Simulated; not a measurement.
# How the conductance of HfB2/SiC/NbC changes with thickness

How fast does the current through HfB2/SiC/NbC fall with each added layer? The lower electrode is HfB2 AlB2(0001), the upper one NbC rock salt(111); the barrier is SiC wurtzite(0001) (whole bilayers). In the first transport cell, after relaxation, the nearest pair of electrode and barrier is B–Si at 2.99 Å, along the normal, too long for a bond, at the lower face and C–C at 2.39 Å, along the normal, at the upper one. A gap without bonds adds to the barrier. All share a net of side 3.15 Å, which strains the lower electrode by +0.0 %, the upper one by -1.0 % and the barrier by +1.9 %, against typed lattice constants near PBE's. The first steps treat the bulk electrodes alone.

Calculated with an electronic-structure code; PBE DFT, plane waves, PAW files, in the first sound run; inputs show where later runs differ.

**1. The starting structure**

The structure is hexagonal, space group P6/mmm (No. 191). The conventional cell has a = 3.150 Å, b = 3.150 Å, c = 3.490 Å, α = 90.00°, β = 90.00°, γ = 120.00°. Nearest to Hf lie 12 B at 2.52 Å. Nearest to B lie 3 B at 1.82 Å and 6 Hf at 2.52 Å. Farther neighbours are not listed.

**2. Layer spacing of the electrode, 3 atoms, electrode HfB2 AlB2(0001)**

The electrode is held to the junction's net and relaxed along the normal; its spacing is used for the ideal lead layers.

The input, input.yaml:

```yaml
crystal:
  lattice:
    - [3.15, 0.0, 0.0]
    - [-1.575, 2.7279800219, 0.0]
    - [0.0, 0.0, 3.49]
  atoms:
    - { symbol: Hf, position: [0.0, 0.0, 0.0] }
    - { symbol: B, position: [0.3333333333, 0.6666666667, 0.5] }
    - { symbol: B, position: [0.6666666667, 0.3333333333, 0.5] }
kpoints:
  mp_grid: { grid: [12, 12, 9] }
scf:
  occupations: { method: fermi_dirac, width: 0.1 }
  max_iter: 150
hamiltonian:
  xc: pbe
relax:
  f_tol: 0.01
  max_steps: 40
  cell: { fix: [a, b, angles] }
```

Command:

```bash
> dft run input.yaml --threads 4 --pin off --max-ram 10240MiB --backend cpu --events-out ev --progress --plain --runs-dir out
```

Numbers of over 12 decimals in the logs are rounded to 6 here.

The program printed:

```text
Engine: dft, x86_64-unknown-linux-gnu
Pseudopotentials: kind: paw
Pseudopotential: Hf, paw, valence charge 26, recommended cutoff 420 eV (normal), Hf.paw
Pseudopotential: B, paw, valence charge 3, recommended cutoff 420 eV (normal), B.paw
Functional definition: PBE
  parameter kappa = 0.804
  parameter beta = 0.066725
  exchange = pbe_x(kappa = kappa, mu = beta*pi^2/3)
  correlation = pbe_c(beta = beta)
Crystal: 3 atoms, lattice volume = 29.990 Å³
Basis set: ecut = 420 eV, 563 PW (Γ), exchange–correlation on 48×48×48 points (8 copies of the dense FFT grid, shifted against one another)
Bands: 20, of which v1, the nominal top of the filled ones, is band 16 counted from 1 (15 counted from 0)
Symmetry: 24 space group operations
Space group: P6/mmm (ITA 191), of the structure as read, at distance tolerance 3.1e-5 Å
k-points: 95 of 1296
Non-local potential: Hf, projectors of the file, l = 0: 3, l = 1: 2, l = 2: 2, l = 3: 3
Non-local potential: B, projectors of the file, l = 0: 2, l = 1: 2, l = 2: 1
PAW form: soft (Blöchl's): semilocal exchange-correlation on the pseudo side does not see the compensation charge
PAW one-centre angular grid: Hf, 590 points (default); XC on 64 Gauss nodes
PAW one-centre angular grid: B, 110 points (default); XC on 64 Gauss nodes
Initial density: superposition of atomic densities (neutral atoms: chi_scale 0, normalization atom), corrected by the library's trained network
Initial wavefunctions: pseudopotential atomic-orbital guess
Functional: x = pbe(κ = 0.804, μ = 0.219515), c = pbe(β = 0.066725)
SCF iter   1: F=—  HF=-16036.221709 eV  |F-HF|=—  |Δ(HF+E_count)|=         —  Δρ=1.76e-3  dr2=1.39e-3  ethr=1.77e-3  ⟨swp⟩=4.0  Hψ=7370  notcnv=0
preconditioner: auto → none  [metal: Δε(μ)=0.162 eV  Ē_g=17.427 eV  σ=0.100 eV  W_gap=0.38  n_scr=8 (ndim 8)  ℏωp=37.1 eV  f_vac=0.000  D(μ)=0.22/eV (n_scr^D=0)  sad-step TF]
SCF iter   2: F=—  HF=-16036.221407 eV  |F-HF|=—  |Δ(HF+E_count)|=   3.02e-4  Δρ=1.02e-3  dr2=5.61e-4  ethr=4.34e-6  ⟨swp⟩=2.0  Hψ=3290  notcnv=0
SCF iter   3: F=—  HF=-16036.221295 eV  |F-HF|=—  |Δ(HF+E_count)|=   1.12e-4  Δρ=5.23e-4  dr2=1.31e-4  ethr=1.75e-6  ⟨swp⟩=2.0  Hψ=3039  notcnv=0
SCF iter   4: F=—  HF=-16036.221223 eV  |F-HF|=—  |Δ(HF+E_count)|=   7.22e-5  Δρ=6.53e-5  dr2=1.52e-6  ethr=4.10e-7  ⟨swp⟩=2.0  Hψ=3424  notcnv=0
SCF iter   5: F=—  HF=-16036.221241 eV  |F-HF|=—  |Δ(HF+E_count)|=   1.80e-5  Δρ=1.65e-5  dr2=5.39e-8  ethr=4.76e-9  ⟨swp⟩=2.0  Hψ=3074  notcnv=0
SCF iter   6: F=-16036.221241 eV  HF=-16036.221241 eV  |F-HF|=3.99e-9  |Δ(HF+E_count)|=   6.02e-9  Δρ=4.03e-6  dr2=5.33e-9  ethr=1.68e-10  ⟨swp⟩=2.7  Hψ=7261  notcnv=0
SCF 1 converged in 6 iterations: F = -16036.221241 eV  dr2 = 5.33e-9
  greatest PAW one-centre occupation: 0.998 electrons in one spin orbital (limit 2), on the Hf atom at site 0 (counted from 0), in its partial waves of l = 0
relax step   1: F+E_penalty+E_count = -16036.22124090 eV  Δ(F+E_penalty+E_count) = +0.000e0 eV  max|allowed force component| = 9.869e-17 eV/Å  Δτ_max = 0.0000 Å  P = -0.962 GPa  Ω = 29.990 Å³  fix = [a, b, alpha, beta, gamma]  reactions: a -1.139, b -1.139 GPa  (6 SCF iters, dr2 threshold 1.00e-7 eV, accepted)
Crystal: 3 atoms, lattice volume = 29.918 Å³
Initial density: handed on by an earlier stage of this run
Initial wavefunctions: those handed on with the density
iter 1 solved again at ethr=7.42e-8 eV; its pass at ethr=3.10e-3 eV (dr2=2.37e-5 eV) is discarded
SCF iter   1: F=—  HF=-16036.221343 eV  |F-HF|=—  |Δ(HF+E_count)|=         —  Δρ=2.69e-4  dr2=2.70e-5  ethr=7.42e-8  ⟨swp⟩=2.2  Hψ=10231  notcnv=0
preconditioner: auto → none  [metal: Δε(μ)=0.164 eV  Ē_g=17.439 eV  σ=0.100 eV  W_gap=0.38  n_scr=8 (ndim 8)  ℏωp=37.2 eV  f_vac=0.000  D(μ)=0.22/eV (n_scr^D=0)]
SCF iter   2: F=—  HF=-16036.221354 eV  |F-HF|=—  |Δ(HF+E_count)|=   1.12e-5  Δρ=1.16e-4  dr2=4.49e-6  ethr=7.42e-8  ⟨swp⟩=2.0  Hψ=3391  notcnv=0
SCF iter   3: F=—  HF=-16036.221352 eV  |F-HF|=—  |Δ(HF+E_count)|=   1.24e-6  Δρ=5.71e-5  dr2=4.44e-7  ethr=1.40e-8  ⟨swp⟩=2.0  Hψ=3050  notcnv=0
SCF iter   4: F=-16036.221352 eV  HF=-16036.221352 eV  |F-HF|=2.66e-8  |Δ(HF+E_count)|=   1.42e-8  Δρ=2.00e-5  dr2=6.04e-8  ethr=9.37e-10  ⟨swp⟩=4.2  Hψ=6925  notcnv=0
SCF 2 converged in 4 iterations: F = -16036.221352 eV  dr2 = 6.04e-8
relax step   2: F+E_penalty+E_count = -16036.22135243 eV  Δ(F+E_penalty+E_count) = -1.115e-4 eV  max|allowed force component| = 3.886e-16 eV/Å  Δτ_max = 0.0000 Å  P = -0.414 GPa  Ω = 29.918 Å³  energy of the carried Pulay correction = +8.008e-5 eV  fix = [a, b, alpha, beta, gamma]  reactions: a -0.855, b -0.855 GPa  (4 SCF iters, dr2 threshold 3.00e-7 eV, accepted)
Crystal: 3 atoms, lattice volume = 29.949 Å³
iter 1 solved again at ethr=1.18e-8 eV; its pass at ethr=3.10e-3 eV (dr2=3.78e-6 eV) is discarded
SCF iter   1: F=—  HF=-16036.221347 eV  |F-HF|=—  |Δ(HF+E_count)|=         —  Δρ=1.04e-4  dr2=4.42e-6  ethr=1.18e-8  ⟨swp⟩=2.3  Hψ=10281  notcnv=0
preconditioner: auto → none  [metal: Δε(μ)=0.161 eV  Ē_g=17.440 eV  σ=0.100 eV  W_gap=0.38  n_scr=8 (ndim 8)  ℏωp=37.2 eV  f_vac=0.000  D(μ)=0.22/eV (n_scr^D=0)]
SCF iter   2: F=—  HF=-16036.221364 eV  |F-HF|=—  |Δ(HF+E_count)|=   1.68e-5  Δρ=4.44e-5  dr2=7.76e-7  ethr=1.18e-8  ⟨swp⟩=2.0  Hψ=3425  notcnv=0
SCF iter   3: F=-16036.221363 eV  HF=-16036.221363 eV  |F-HF|=3.07e-8  |Δ(HF+E_count)|=   2.58e-7  Δρ=2.12e-5  dr2=6.51e-8  ethr=9.37e-10  ⟨swp⟩=4.3  Hψ=6901  notcnv=0
SCF 3 converged in 3 iterations: F = -16036.221363 eV  dr2 = 6.51e-8
relax step   3: F+E_penalty+E_count = -16036.22136332 eV  Δ(F+E_penalty+E_count) = -1.088e-5 eV  max|allowed force component| = 1.018e-16 eV/Å  Δτ_max = 0.0000 Å  P = -0.653 GPa  Ω = 29.949 Å³  energy of the carried Pulay correction = +4.516e-5 eV  fix = [a, b, alpha, beta, gamma]  reactions: a -0.979, b -0.979 GPa  (3 SCF iters, dr2 threshold 3.00e-7 eV, accepted)
Initial wavefunctions: pseudopotential atomic-orbital guess (no wavefunctions were taken with the density)
iter 1 solved again at ethr=5.60e-9 eV; its pass at ethr=3.10e-3 eV (dr2=1.79e-6 eV) is discarded
SCF iter   1: F=—  HF=-16036.221296 eV  |F-HF|=—  |Δ(HF+E_count)|=         —  Δρ=2.13e-5  dr2=6.58e-8  ethr=5.60e-9  ⟨swp⟩=3.8  Hψ=13519  notcnv=0
preconditioner: auto → none  [metal: Δε(μ)=0.161 eV  Ē_g=17.439 eV  σ=0.100 eV  W_gap=0.38  n_scr=8 (ndim 8)  ℏωp=37.2 eV  f_vac=0.000  D(μ)=0.22/eV (n_scr^D=0)]
SCF iter   2: F=—  HF=-16036.221314 eV  |F-HF|=—  |Δ(HF+E_count)|=   1.80e-5  Δρ=1.00e-5  dr2=1.81e-8  ethr=2.06e-10  ⟨swp⟩=2.0  Hψ=3422  notcnv=0
SCF iter   3: F=—  HF=-16036.221314 eV  |F-HF|=—  |Δ(HF+E_count)|=  9.24e-10  Δρ=4.48e-6  dr2=3.75e-9  ethr=5.65e-11  ⟨swp⟩=2.0  Hψ=3214  notcnv=0
SCF iter   4: F=—  HF=-16036.221314 eV  |F-HF|=—  |Δ(HF+E_count)|=  6.95e-10  Δρ=7.26e-7  dr2=6.46e-11  ethr=1.17e-11  ⟨swp⟩=2.0  Hψ=3422  notcnv=0
SCF iter   5: F=-16036.221314 eV  HF=-16036.221314 eV  |F-HF|=2.73e-11  |Δ(HF+E_count)|=  3.64e-11  Δρ=2.39e-7  dr2=1.70e-11  ethr=1.00e-12  ⟨swp⟩=5.6  Hψ=8850  notcnv=0
SCF 4 converged in 5 iterations: F = -16036.221314 eV  dr2 = 1.70e-11
relax step   4: F+E_penalty+E_count = -16036.22131426 eV  Δ(F+E_penalty+E_count) = +4.906e-5 eV  max|allowed force component| = 1.018e-16 eV/Å  Δτ_max = 0.0000 Å  P = -0.655 GPa  Ω = 29.949 Å³  fix = [a, b, alpha, beta, gamma]  reactions: a -0.980, b -0.980 GPa  stress off target by 4.36e-3 GPa on what of the cell is left free  SCF on the basis re-selected at this cell (its energy is not comparable with the rows above)  (5 SCF iters)
basis re-selected at this cell: Δ(F+E_penalty+E_count) = +4.906e-5 eV, ΔP = -0.002 GPa vs the last step (what re-selecting the basis moved, of the pressure what is left beyond the Pulay correction that the steps carried, after the strain that the cell walked since its last selection, with what the two solves' SCF thresholds leave and, on support functions, any second-order correction that the steps lacked; it is no m [...]
SCF converged after 5 iterations
Free energy (F): -16036.221314 eV
Harris-Foulkes:  -16036.221314 eV  (|F-HF|=2.73e-11)
Internal energy: -16036.213710 eV  (E = F + TS)
E sigma→0 (E₀):  -16036.217512 eV
Entropy (-TS):   -0.007604 eV (-2.535 meV/atom)
Fermi energy:    20.422213 eV
--- Per-component energies (eV) ---
  E_band       = 122.994206
  E_kinetic    = 525.165461
  E_local      = -5295.998197  (includes V_loc(G=0)·N_el)
  E_nonlocal   = -1221.922815
  E_hartree    = 2522.548949
  E_xc         = -366.763995
  E_vxc        = -345.976589  (∫ρ·V_xc dr)
  E_paw        = -7085.296741  (= ΣΔE_a)
  E_vpaw       = 1416.628502  (= ΣTr[D̂ρ^β])
  E_aug_tail   = -0.000007  (compensation charges beyond the density's cutoff)
  E_ewald      = -5113.946365
  E_smearing   = -0.007604  (= −TS)
  E_closure    = -0.000000  (closes the sum)
  Σ components = -16036.221314   (vs F -16036.221314, Δ=0.00e0)
--- Forces (eV/Å), atoms counted from 1 ---
  atom   1  Hf     0.00000000    -0.00000000     0.00000000
  atom   2  B     -0.00000000     0.00000000    -0.00000000
  atom   3  B      0.00000000     0.00000000     0.00000000
  max |Σ_I F_I| component: 3.70e-17 eV/Å
--- Stress (GPa, compression-positive) ---
       -0.980466      -0.000000       0.000000
       -0.000000      -0.980466      -0.000000
        0.000000      -0.000000      -0.004362
  P = ⅓ Tr σ = -0.6551 GPa (-6.551 kbar)
--- Relaxed structure (3 steps of the walk, 3 accepted, 1 SCFs on fresh bases) ---
  F+E_penalty+E_count = -16036.22131426 eV   max|allowed force component| = 1.018e-16 eV/Å   (the final SCF, on the basis selected at the relaxed cell)
  cell:  # Å, volume = 29.9495 Å³
    - [3.150000, 0, 0]
    - [-1.575000, 2.727980, 0]
    - [0, 0, 3.485281]
  atoms:
    - { symbol: Hf, position: [0, 0, 0.0] }
    - { symbol: B, position: [0.333333, 0.666667, 0.5] }
    - { symbol: B, position: [0.666667, 0.333333, 0.5] }
```

The job ended after 11 s (4 threads of Intel Xeon at 2.50GHz (Skylake/Cascade Lake), shared host; peak memory 0.4 GiB).

The steps of the relaxation:

```csv
step,energy less that of the first step (eV),largest force component (eV/Å),pressure (GPa),volume (Å³)
1,0.0000,0.0000,-0.96,29.99
2,-0.0001,0.0000,-0.41,29.92
3,-0.0001,0.0000,-0.65,29.95
4*,-0.0001,0.0000,-0.66,29.95
```

Relaxation steps marked * repeat the geometry before them on a plane-wave basis chosen anew for their cell, so energy and pressure can jump there.

The run keeps the 24 symmetry operations that it works with, so distortions that break them were not tested.

```csv
"conventional cell, symmetrised",before,after,change
a (Å),3.150,3.150,-0.0 %
b (Å),3.150,3.150,-0.0 %
c (Å),3.490,3.485,-0.1 %
volume (Å³/atom),10.00,9.98,-0.1 %
```

Final coordinates:

```
Hf B
1.0
     3.15000    0.00000    0.00000
    -1.57500    2.72798    0.00000
     0.00000    0.00000    3.48528
Hf B
1 2
Direct
  0.00000 0.00000 0.00000
  0.33333 0.66667 0.50000
  0.66667 0.33333 0.50000
```

Numbers from this step:

- free energy: -16036.2213 eV
- Fermi energy: 20.42 eV
- pressure: -0.6551 GPa

The cell shrank by 0.1 % in volume.

**3. The strained electrode, 6 atoms, electrode NbC rock salt(111)**

System of this step: NbC. Symmetry: R-3m, No. 166, trigonal system. The conventional cell has a = 3.150 Å, b = 3.150 Å, c = 7.849 Å, α = 90.00°, β = 90.00°, γ = 120.00°. Nearest to Nb lie 6 C at 2.24 Å. Nearest to C lie 6 Nb at 2.24 Å. Farther neighbours are not listed.

The electrode is held to the junction's net and relaxed along the normal; its spacing is used for the ideal lead layers.

input.yaml, the sections that differ from step 2:

```yaml
crystal:
  lattice:
    - [3.15, 0.0, 0.0]
    - [-1.575, 2.7279800219, 0.0]
    - [0.0, 0.0, 7.8490637951]
  atoms:
    - { symbol: Nb, position: [0.0, 0.0, 0.0] }
    - { symbol: C, position: [0.3333333333, 0.6666666667, 0.1666666667] }
    - { symbol: Nb, position: [0.6666666667, 0.3333333333, 0.3333333333] }
    - { symbol: C, position: [0.0, 0.0, 0.5] }
    - { symbol: Nb, position: [0.3333333333, 0.6666666667, 0.6666666667] }
    - { symbol: C, position: [0.6666666667, 0.3333333333, 0.8333333333] }
kpoints:
  mp_grid: { grid: [12, 12, 4] }
# scf, hamiltonian, relax: as in step 2
```

The program printed:

```text
[...]
Crystal: 6 atoms, lattice volume = 67.448 Å³
Basis set: ecut = 420 eV, 1299 PW (Γ), exchange–correlation on 48×48×108 points (8 copies of the dense FFT grid, shifted against one another)
Bands: 32, of which v1, the nominal top of the filled ones, is band 26 counted from 1 (25 counted from 0)
Symmetry: 36 space group operations
[...]
k-points: 69 of 576
[...]
SCF iter   1: F=—  HF=-14412.971420 eV  |F-HF|=—  |Δ(HF+E_count)|=         —  Δρ=4.26e-3  dr2=1.54e-2  ethr=1.77e-3  ⟨swp⟩=4.9  Hψ=8893  notcnv=0
[...]
SCF iter   6: F=-14412.967378 eV  HF=-14412.967378 eV  |F-HF|=1.36e-9  |Δ(HF+E_count)|=   1.25e-8  Δρ=2.22e-6  dr2=3.50e-9  ethr=9.75e-11  ⟨swp⟩=1.6  Hψ=6608  notcnv=0
SCF 1 converged in 6 iterations: F = -14412.967378 eV  dr2 = 3.50e-9
[...]
relax step   1: F+E_penalty+E_count = -14412.96737839 eV  Δ(F+E_penalty+E_count) = +0.000e0 eV  max|allowed force component| = 1.121e-25 eV/Å  Δτ_max = 0.0000 Å  P = +1.076 GPa  Ω = 67.448 Å³  fix = [a, b, alpha, beta, gamma]  reactions: a +3.118, b +3.118 GPa  (6 SCF iters, dr2 threshold 1.00e-7 eV, accepted)
Crystal: 6 atoms, lattice volume = 66.704 Å³
Basis set: ecut = 420 eV, 1261 PW (Γ), exchange–correlation on 48×48×108 points (8 copies of the dense FFT grid, shifted against one another)
[...]
SCF iter   5: F=-14412.968592 eV  HF=-14412.968592 eV  |F-HF|=2.00e-9  |Δ(HF+E_count)|=   1.49e-7  Δρ=5.21e-6  dr2=1.29e-8  ethr=1.18e-9  ⟨swp⟩=4.0  Hψ=6604  notcnv=0
SCF 2 converged in 5 iterations: F = -14412.968592 eV  dr2 = 1.29e-8
relax step   2: F+E_penalty+E_count = -14412.96859201 eV  Δ(F+E_penalty+E_count) = -1.214e-3 eV  max|allowed force component| = 4.623e-26 eV/Å  Δτ_max = 0.0000 Å  P = +4.532 GPa  Ω = 66.704 Å³  energy of the carried Pulay correction = +1.081e-3 eV  fix = [a, b, alpha, beta, gamma]  reactions: a +5.297, b +5.297 GPa  (5 SCF iters, dr2 threshold 6.00e-7 eV, accepted)
Crystal: 6 atoms, lattice volume = 67.076 Å³
Basis set: ecut = 420 eV, 1275 PW (Γ), exchange–correlation on 48×48×108 points (8 copies of the dense FFT grid, shifted against one another)
[...]
SCF iter   4: F=-14412.971472 eV  HF=-14412.971472 eV  |F-HF|=9.96e-9  |Δ(HF+E_count)|=   7.94e-7  Δρ=2.10e-5  dr2=1.90e-7  ethr=1.18e-9  ⟨swp⟩=2.8  Hψ=8996  notcnv=0
SCF 3 converged in 4 iterations: F = -14412.971472 eV  dr2 = 1.90e-7
relax step   3: F+E_penalty+E_count = -14412.97147225 eV  Δ(F+E_penalty+E_count) = -2.880e-3 eV  max|allowed force component| = 6.403e-26 eV/Å  Δτ_max = 0.0000 Å  P = +2.781 GPa  Ω = 67.076 Å³  energy of the carried Pulay correction = +5.396e-4 eV  fix = [a, b, alpha, beta, gamma]  reactions: a +4.189, b +4.189 GPa  (4 SCF iters, dr2 threshold 6.00e-7 eV, accepted)
[...]
relax step   4: F+E_penalty+E_count = -14412.97088255 eV  Δ(F+E_penalty+E_count) = +5.897e-4 eV  max|allowed force component| = 2.337e-26 eV/Å  Δτ_max = 0.0000 Å  P = +2.772 GPa  Ω = 67.076 Å³  fix = [a, b, alpha, beta, gamma]  reactions: a +4.185, b +4.185 GPa  stress off target by 5.39e-2 GPa on what of the cell is left free  SCF on the basis re-selected at this cell (its energy is not comparable with the rows above)  (5 SCF iters)
[...]
relax step   5: F+E_penalty+E_count = -14412.97089344 eV  Δ(F+E_penalty+E_count) = -1.088e-5 eV  max|allowed force component| = 2.509e-26 eV/Å  Δτ_max = 0.0000 Å  P = +2.802 GPa  Ω = 67.069 Å³  energy of the carried Pulay correction = +9.761e-6 eV  fix = [a, b, alpha, beta, gamma]  reactions: a +4.204, b +4.204 GPa  (3 SCF iters, dr2 threshold 7.26e-9 eV, accepted)
[...]
SCF iter   3: F=-14412.970882 eV  HF=-14412.970882 eV  |F-HF|=1.27e-11  |Δ(HF+E_count)|=  4.00e-11  Δρ=3.90e-7  dr2=5.94e-11  ethr=1.00e-12  ⟨swp⟩=2.9  Hψ=8898  notcnv=0
SCF 6 converged in 3 iterations: F = -14412.970882 eV  dr2 = 5.94e-11
relax step   6: F+E_penalty+E_count = -14412.97088161 eV  Δ(F+E_penalty+E_count) = +1.183e-5 eV  max|allowed force component| = 1.678e-26 eV/Å  Δτ_max = 0.0000 Å  P = +2.803 GPa  Ω = 67.069 Å³  fix = [a, b, alpha, beta, gamma]  reactions: a +4.204, b +4.204 GPa  stress off target by 9.69e-4 GPa on what of the cell is left free  SCF on the basis re-selected at this cell (its energy is not comparable with the rows above)  (3 SCF iters)
[...]
SCF converged after 3 iterations
Free energy (F): -14412.970882 eV
[...]
Internal energy: -14412.896697 eV  (E = F + TS)
E sigma→0 (E₀):  -14412.933789 eV
Entropy (-TS):   -0.074185 eV (-12.364 meV/atom)
Fermi energy:    18.778692 eV
[...]
--- Stress (GPa, compression-positive) ---
        4.204255       0.000000       0.000000
        0.000000       4.204255      -0.000000
        0.000000      -0.000000      -0.000969
  P = ⅓ Tr σ = 2.8025 GPa (28.025 kbar)
--- Relaxed structure (4 steps of the walk, 4 accepted, 2 SCFs on fresh bases) ---
[...]
cell:  # Å, volume = 67.0691 Å³
    - [3.150000, 0, 0]
    - [-1.575000, 2.727980, 0]
    - [0, 0, 7.804955]
  atoms:
    - { symbol: Nb, position: [0, 0, 0] }
    - { symbol: C, position: [0.333333, 0.666667, 0.166667] }
    - { symbol: Nb, position: [0.666667, 0.333333, 0.333333] }
    - { symbol: C, position: [0, 0, 0.500000] }
    - { symbol: Nb, position: [0.333333, 0.666667, 0.666667] }
    - { symbol: C, position: [0.666667, 0.333333, 0.833333] }
```

It took 34 s on 4 threads; peak memory 0.48 GiB; 69 s of CPU time.

Step by step:

```csv
step,energy less that of the first step (eV),largest force component (eV/Å),pressure (GPa),volume (Å³)
1,0.0000,0.0000,1.08,67.45
2,-0.0012,0.0000,4.53,66.70
3,-0.0041,0.0000,2.78,67.08
4*,-0.0035,0.0000,2.77,67.08
5,-0.0035,0.0000,2.80,67.07
6*,-0.0035,0.0000,2.80,67.07
```

Relaxation steps marked * repeat the geometry before them on a plane-wave basis chosen anew for their cell, so energy and pressure can jump there.

The run keeps the 36 symmetry operations that it works with, so distortions that break them were not tested.

```csv
"conventional cell, symmetrised",before,after,change
a (Å),3.150,3.150,-0.0 %
b (Å),3.150,3.150,-0.0 %
c (Å),7.849,7.805,-0.6 %
volume (Å³/atom),11.24,11.18,-0.6 %
```

The relaxed structure:

```cif
data_structure
_symmetry_space_group_name_H-M 'P 1'
_symmetry_Int_Tables_number 1
_cell_length_a 3.1500
_cell_length_b 3.1500
_cell_length_c 7.8050
_cell_angle_alpha 90.000
_cell_angle_beta 90.000
_cell_angle_gamma 120.000
_cell_volume 67.07
loop_
_atom_site_label
_atom_site_type_symbol
_atom_site_fract_x
_atom_site_fract_y
_atom_site_fract_z
_atom_site_occupancy
Nb1 Nb 0.00000 0.00000 0.00000 1
C2 C 0.33333 0.66667 0.16667 1
Nb3 Nb 0.66667 0.33333 0.33333 1
C4 C 0.00000 0.00000 0.50000 1
Nb5 Nb 0.33333 0.66667 0.66667 1
C6 C 0.66667 0.33333 0.83333 1
```

Numbers from this step:

| Property | Result |
| --- | --- |
| free energy | -14412.9709 eV |
| Fermi energy | 18.78 eV |
| pressure | 2.803 GPa |

The cell shrank by 0.6 % in volume.

(Continued in part 2 of 6.)

[Logs are printed without paths, hosts, clocks, repeated set-up lines and the standing remarks that a program may print on its own settings, such as how far it seeks lower states.]

[Hosts, paths, dates, database ids (printed as entryN), source tags and the programs' standing remarks are cut or masked in the printed files.]
